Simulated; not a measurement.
Computed results, one entry a study.

```
Is SrCuSn in the AlB2 type a stable metal?
1.0
     4.63189    0.00000    0.00000
    -2.31594    4.01134    0.00000
     0.00000    0.00000    3.99890
Sr Sn Cu
1 1 1
Direct
  0.00000 0.00000 0.00000
  0.33333 0.66667 0.50000
  0.66667 0.33333 0.50000
# method: DFT PBEsol, scalar-relativistic, plane waves, PAW; PAW set soft_1
# program: unnamed code
# settings of one run: cutoff 420 eV, 6×6×6 k-mesh, Methfessel-Paxton occupations, smearing width 0.2 eV, 3×3×2 q-mesh, PAW set soft 1
# cost: 6 runs, 4.4 min in all on 4 threads of Intel Xeon Platinum 8488C (Sapphire Rapids), shared host (the runs of this entry)
# notes: The structure was built from a prototype and need not be the compound’s stable phase. The program’s warnings: eigensolver not converged and vibrations at or below zero. The structure is a hand-built model. The structure was built by hand as an ordered model, and its stability against other phases was not tested.
# phonon run of the rows without a label of their own: PBEsol, q 3×3×2, k 6×6×6
# softest mode on the q mesh: -36.7 cm⁻¹ at q = (0.333, 0.333, 0.5)
# highest frequency, solved or plainly interpolated: 178 cm⁻¹
```

[Logs are printed without paths, hosts, clocks, repeated set-up lines and the standing remarks that a program may print on its own settings, such as how far it seeks lower states.]

[Hosts, paths, dates, database ids (printed as entryN), source tags and the programs' standing remarks are cut or masked in the printed files.]
